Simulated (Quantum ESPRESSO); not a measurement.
## FeCO3 (Siderite): which magnetic order is lowest

Does FeCO3 (Siderite) prefer parallel or opposed moments?

Method: PBEsol with U = 4.5 eV on Fe d (ortho-atomic projectors); plane waves with GBRV 1.5 PBEsol potentials, no spin-orbit coupling, in Quantum ESPRESSO 7.5.

## (1) The starting structure

The structure is trigonal, space group R-3c (No. 167). Conventional cell: a = 4.689 Å, b = 4.689 Å, c = 15.373 Å, α = 90.00°, β = 90.00°, γ = 120.00°. Nearest to Fe lie 6 O at 2.14 Å. C has 3 O at 1.29 Å nearest. O has 1 C at 1.29 Å and 2 Fe at 2.14 Å nearest. Farther neighbours and most contacts between anions are not listed.

The cell comes from the Crystallography Open Database.

## (2) Run 1, typed as ferro ++

The signs are those of the starting moments on the seeded atoms, the atoms that are given a moment.

Input file pw.in:

```
&CONTROL
  calculation = 'scf'
  prefix = 'pwscf'
  outdir = './tmp'
  pseudo_dir = './pseudo'
  disk_io = 'nowf'
/
&SYSTEM
  ibrav = 0
  nat = 10
  ntyp = 3
  ecutwfc = 40
  ecutrho = 280
  nbnd = 55
  occupations = 'smearing'
  smearing = 'fd'
  degauss = 0.00367493
  nspin = 2
  starting_magnetization(1) = 0.25
  starting_magnetization(2) = 0
  starting_magnetization(3) = 0
/
&ELECTRONS
  conv_thr = 2d-08
  electron_maxstep = 150
  mixing_beta = 0.3
/
ATOMIC_SPECIES
Fe     55.8450 fe_pbesol_v1.5.uspp.F.UPF
C      12.0110 c_pbesol_v1.2.uspp.F.UPF
O      15.9990 o_pbesol_v1.2.uspp.F.UPF
CELL_PARAMETERS angstrom
   2.3443500000    1.3535111036    5.1243333333
  -2.3443500000    1.3535111036    5.1243333333
   0.0000000000   -2.7070222071    5.1243333333
ATOMIC_POSITIONS crystal
Fe      0.0000000000    0.0000000000    0.0000000000
Fe      0.5000000000    0.5000000000    0.5000000000
C       0.2500000000    0.2500000000    0.2500000000
C       0.7500000000    0.7500000000    0.7500000000
O       0.5243000000    0.9757000000    0.2500000000
O       0.2500000000    0.5243000000    0.9757000000
O       0.9757000000    0.2500000000    0.5243000000
O       0.4757000000    0.0243000000    0.7500000000
O       0.7500000000    0.4757000000    0.0243000000
O       0.0243000000    0.7500000000    0.4757000000
K_POINTS automatic
6 6 6 0 0 0
HUBBARD {ortho-atomic}
U Fe-3d 4.5000
```

Started as:

```sh
$ OMP_NUM_THREADS=1 mpirun -n 4 pw.x -nk 4 -in pw.in > pw.out
```

Output:

```text
Program PWSCF v.7.5 starts

     Message from routine setup:
     using ibrav=0 with symmetry is DISCOURAGED, use correct ibrav instead

     K-points division:     npool     =       4
     Subspace diagonalization in iterative solution of the eigenvalue problem:

     G-vector sticks info
     --------------------
     sticks:   dense  smooth     PW     G-vecs:    dense   smooth      PW
     Sum        1979    1125    347                52095    22497    3837

     Using Slab Decomposition

     bravais-lattice index     =            0
     lattice parameter (alat)  =      10.9517  a.u.
     unit-cell volume          =     658.3692 (a.u.)^3
     number of atoms/cell      =           10
     number of atomic types    =            3
     number of electrons       =        76.00
     number of Kohn-Sham states=           55
     kinetic-energy cutoff     =      40.0000  Ry
     charge density cutoff     =     280.0000  Ry
     scf convergence threshold =      2.0E-08
     mixing beta               =       0.3000
     number of iterations used =            8  plain     mixing
     Exchange-correlation= SLA  PW   PSX  PSC
                           (   1   4  10   8   0   0   0)
     Hubbard projectors: ortho-atomic
     Hubbard parameters of DFT+U (Dudarev formulation) in eV:
     U(Fe-3d) =  4.5000

     Internal variables: lda_plus_u =T, lda_plus_u_kind = 0

     Internal variables: orbital_resolved =F, hub_pot_fix =F, apply_U = F

     celldm(1)=  10.951735  celldm(2)=   0.000000  celldm(3)=   0.000000
     celldm(4)=   0.000000  celldm(5)=   0.000000  celldm(6)=   0.000000

     crystal axes: (cart. coord. in units of alat)
               a(1) = (   0.404518   0.233549   0.884206 )
               a(2) = (  -0.404518   0.233549   0.884206 )
               a(3) = (   0.000000  -0.467098   0.884206 )

     reciprocal axes: (cart. coord. in units 2 pi/alat)
               b(1) = (  1.236037  0.713627  0.376986 )
               b(2) = ( -1.236037  0.713627  0.376986 )
               b(3) = (  0.000000 -1.427253  0.376986 )

     PseudoPot. # 1 for Fe read from file:
     fe_pbesol_v1.5.uspp.F.UPF
     Pseudo is Ultrasoft + core correction, Zval = 16.0
     Generated by new atomic code, or converted to UPF format
     Using radial grid of  861 points,  6 beta functions with:
                l(1) =   0
                l(2) =   0
                l(3) =   1
                l(4) =   1
                l(5) =   2
                l(6) =   2
     Q(r) pseudized with  8 coefficients,  rinner =    1.000   1.000   1.000
                                                       1.000   1.000

     PseudoPot. # 2 for C  read from file:
     c_pbesol_v1.2.uspp.F.UPF
     Pseudo is Ultrasoft + core correction, Zval =  4.0
     Generated by new atomic code, or converted to UPF format
     Using radial grid of  721 points,  4 beta functions with:
                l(1) =   0
                l(2) =   0
                l(3) =   1
                l(4) =   1
     Q(r) pseudized with  8 coefficients,  rinner =    1.100   1.100   1.100

     PseudoPot. # 3 for O  read from file:
     o_pbesol_v1.2.uspp.F.UPF
     Pseudo is Ultrasoft + core correction, Zval =  6.0
     Generated by new atomic code, or converted to UPF format
     Using radial grid of  737 points,  5 beta functions with:
                l(1) =   0
                l(2) =   0
                l(3) =   1
                l(4) =   1
                l(5) =   2
     Q(r) pseudized with  8 coefficients,  rinner =    0.900   0.900   0.900
                                                       0.900   0.900

     atomic species   valence    mass     pseudopotential
     Fe               16.00    55.84500     Fe( 1.00)
     C                 4.00    12.01100     C ( 1.00)
     O                 6.00    15.99900     O ( 1.00)

     Starting magnetic structure
     atomic species   magnetization
     Fe              0.250
     C               0.000
     O               0.000

     12 Sym. Ops., with inversion, found ( 6 have fractional translation)

   Cartesian axes

     site n.     atom                  positions (alat units)
         1        Fe     tau(   1) = (   0.0000000   0.0000000   0.0000000  )
         2        Fe     tau(   2) = (   0.0000000   0.0000000   1.3263085  )
         3        C      tau(   3) = (   0.0000000   0.0000000   0.6631543  )
         4        C      tau(   4) = (   0.0000000   0.0000000   1.9894628  )
         5        O      tau(   5) = (  -0.1825997   0.2335489   1.5473600  )
         6        O      tau(   6) = (  -0.1109594  -0.2749104   1.5473600  )
         7        O      tau(   7) = (   0.2935591   0.0413615   1.5473600  )
         8        O      tau(   8) = (   0.1825997  -0.2335489   1.1052571  )
         9        O      tau(   9) = (   0.1109594   0.2749104   1.1052571  )
        10        O      tau(  10) = (  -0.2935591  -0.0413615   1.1052571  )

     number of k points=    32  Fermi-Dirac smearing, width (Ry)=  0.0037
                       cart. coord. in units 2pi/alat
        k(    1) = (   0.0000000   0.0000000   0.0000000), wk =   0.0046296
        k(    2) = (   0.0000000  -0.2378755   0.0628310), wk =   0.0277778
        k(    3) = (   0.0000000  -0.4757510   0.1256621), wk =   0.0277778
        k(    4) = (   0.0000000   0.7136265  -0.1884931), wk =   0.0138889
        k(    5) = (  -0.2060062  -0.1189378   0.1256621), wk =   0.0277778
        [... 27 further k-points ...]

     Dense  grid:    52095 G-vectors     FFT dimensions: (  60,  60,  60)

     Smooth grid:    22497 G-vectors     FFT dimensions: (  48,  48,  48)

     Check: negative core charge=   -0.000026
     Generating pointlists ...
     new r_m :   0.1525 (alat units)  1.6706 (a.u.) for type    1
     new r_m :   0.0915 (alat units)  1.0025 (a.u.) for type    2
     new r_m :   0.0915 (alat units)  1.0025 (a.u.) for type    3

     Initial potential from superposition of free atoms

     starting charge      73.9999, renormalised to      76.0000

     STARTING HUBBARD OCCUPATIONS:

     =================== HUBBARD OCCUPATIONS ===================
     ------------------------ ATOM    1 ------------------------
     Tr[ns(  1)] (up, down, total) =   5.00000  0.00000  5.00000
     Atomic magnetic moment for atom   1 =   5.00000
     [... lines left out ...]
     ------------------------ ATOM    2 ------------------------
     Tr[ns(  2)] (up, down, total) =   5.00000  0.00000  5.00000
     Atomic magnetic moment for atom   2 =   5.00000
     [... lines left out ...]
     Number of occupied Hubbard levels =   10.0000

     Atomic wfc used for Hubbard projectors are orthogonalized

     Starting wfcs are   58 randomized atomic wfcs

     Self-consistent Calculation

     iteration #  1     ecut=    40.00 Ry     beta= 0.30
     Davidson diagonalization with overlap
     ethr =  1.00E-02,  avg # of iterations =  6.2

     =================== HUBBARD OCCUPATIONS ===================
     ------------------------ ATOM    1 ------------------------
     Tr[ns(  1)] (up, down, total) =   4.96740  1.09276  6.06017
     Atomic magnetic moment for atom   1 =   3.87464
     [... lines left out ...]
     ------------------------ ATOM    2 ------------------------
     Tr[ns(  2)] (up, down, total) =   4.96740  1.09276  6.06017
     Atomic magnetic moment for atom   2 =   3.87464
     [... lines left out ...]
     Number of occupied Hubbard levels =   12.1203

     Threshold (ethr) on eigenvalues was too large:
     Diagonalizing with lowered threshold

     Davidson diagonalization with overlap
     ethr =  8.18E-04,  avg # of iterations =  1.3

     total energy              =    -716.34691558 Ry
     estimated scf accuracy    <       0.60770356 Ry

     total magnetization       =     8.00 Bohr mag/cell
     absolute magnetization    =     8.07 Bohr mag/cell

     iteration #  2     ecut=    40.00 Ry     beta= 0.30
     Davidson diagonalization with overlap
     ethr =  8.00E-04,  avg # of iterations =  2.4

     total energy              =    -716.44031990 Ry
     estimated scf accuracy    <       0.13580923 Ry

     total magnetization       =     8.00 Bohr mag/cell
     absolute magnetization    =     8.00 Bohr mag/cell

     iteration #  3     ecut=    40.00 Ry     beta= 0.30
     Davidson diagonalization with overlap
     ethr =  1.79E-04,  avg # of iterations =  3.8

     total energy              =    -716.45556894 Ry
     estimated scf accuracy    <       0.04880931 Ry

     total magnetization       =     8.00 Bohr mag/cell
     absolute magnetization    =     8.01 Bohr mag/cell

     [... further iterations left out ...]

     iteration # 14     ecut=    40.00 Ry     beta= 0.30
     Davidson diagonalization with overlap
     ethr =  3.15E-08,  avg # of iterations =  1.5

     total energy              =    -716.46623826 Ry
     estimated scf accuracy    <       0.00000896 Ry

     total magnetization       =     8.00 Bohr mag/cell
     absolute magnetization    =     8.03 Bohr mag/cell

     iteration # 15     ecut=    40.00 Ry     beta= 0.30
     Davidson diagonalization with overlap
     ethr =  1.18E-08,  avg # of iterations =  2.2

     total energy              =    -716.46629654 Ry
     estimated scf accuracy    <       0.00000021 Ry

     total magnetization       =     8.00 Bohr mag/cell
     absolute magnetization    =     8.03 Bohr mag/cell

     iteration # 16     ecut=    40.00 Ry     beta= 0.30
     Davidson diagonalization with overlap
     ethr =  2.72E-10,  avg # of iterations =  2.5

     total energy              =    -716.46629722 Ry
     estimated scf accuracy    <       0.00000013 Ry

     total magnetization       =     8.00 Bohr mag/cell
     absolute magnetization    =     8.03 Bohr mag/cell

     iteration # 17     ecut=    40.00 Ry     beta= 0.30
     Davidson diagonalization with overlap
     ethr =  1.67E-10,  avg # of iterations =  2.5

     Magnetic moment per site  (integrated on atomic sphere of radius R)
     atom   1 (R=0.153)  charge= 13.4761  magn=  3.5145
     atom   2 (R=0.153)  charge= 13.4761  magn=  3.5145
     atom   3 (R=0.092)  charge=  1.3027  magn=  0.0092
     atom   4 (R=0.092)  charge=  1.3027  magn=  0.0092
     atom   5 (R=0.092)  charge=  3.3004  magn=  0.0431
     atom   6 (R=0.092)  charge=  3.3004  magn=  0.0431
     atom   7 (R=0.092)  charge=  3.3004  magn=  0.0431
     atom   8 (R=0.092)  charge=  3.3004  magn=  0.0431
     atom   9 (R=0.092)  charge=  3.3004  magn=  0.0431
     atom  10 (R=0.092)  charge=  3.3004  magn=  0.0431

     End of self-consistent calculation

     =================== HUBBARD OCCUPATIONS ===================
     ------------------------ ATOM    1 ------------------------
     Tr[ns(  1)] (up, down, total) =   4.95833  1.17577  6.13409
     Atomic magnetic moment for atom   1 =   3.78256
     [... lines left out ...]
     ------------------------ ATOM    2 ------------------------
     Tr[ns(  2)] (up, down, total) =   4.95833  1.17577  6.13409
     Atomic magnetic moment for atom   2 =   3.78256
     [... lines left out ...]
     Number of occupied Hubbard levels =   12.2682

     [... lines left out ...]
     the Fermi energy is     9.5130 ev

!    total energy              =    -716.46630052 Ry
     estimated scf accuracy    <       0.00000002 Ry
     smearing contrib. (-TS)   =      -0.00449800 Ry
     internal energy E=F+TS    =    -716.46180252 Ry

     The total energy is F=E-TS. E is the sum of the following terms:
     one-electron contribution =    -397.78338624 Ry
     hartree contribution      =     235.68885698 Ry
     xc contribution           =    -108.57471176 Ry
     ewald contribution        =    -446.02373258 Ry
     Hubbard energy            =       0.23117108 Ry

     total magnetization       =     8.00 Bohr mag/cell
     absolute magnetization    =     8.03 Bohr mag/cell

     convergence has been achieved in  17 iterations

=------------------------------------------------------------------------------=
   JOB DONE.
=------------------------------------------------------------------------------=
```

The job ended after 3.5 min (4 MPI ranks of Arm Neoverse N1, shared host; peak memory 0.77 GiB; 14 min of CPU time).

Spin moment in the atom's sphere by atom:

| atom | spin moment in the atom's sphere (μB) |
| --- | --- |
| Fe1 | 3.51 |
| Fe2 | 3.51 |
| C3 | 0.01 |
| C4 | 0.01 |
| O5 | 0.04 |
| O6 | 0.04 |
| O7 | 0.04 |
| O8 | 0.04 |
| O9 | 0.04 |
| O10 | 0.04 |

This step gave:

- smearing term TS: 0.06120 eV
- magnetization: 8 μB
- absolute magnetization: 8.027 μB
- final state: ferromagnetic

(Part 1 of 2 ends here.)

[Logs and program files are shortened in this print: banners, set-up blocks, solver, clock and traceback lines can be left out without a mark of their own.]

[Logs are printed without paths, hosts, clocks, repeated set-up lines and the standing remarks that a program may print on its own settings, such as how far it seeks lower states.]

[Hosts, paths, dates, database ids (printed as entryN), source tags and the programs' standing remarks are cut or masked in the printed files.]

[Where a cell is said to come from a database of computed structures, the database is the Materials Project.]
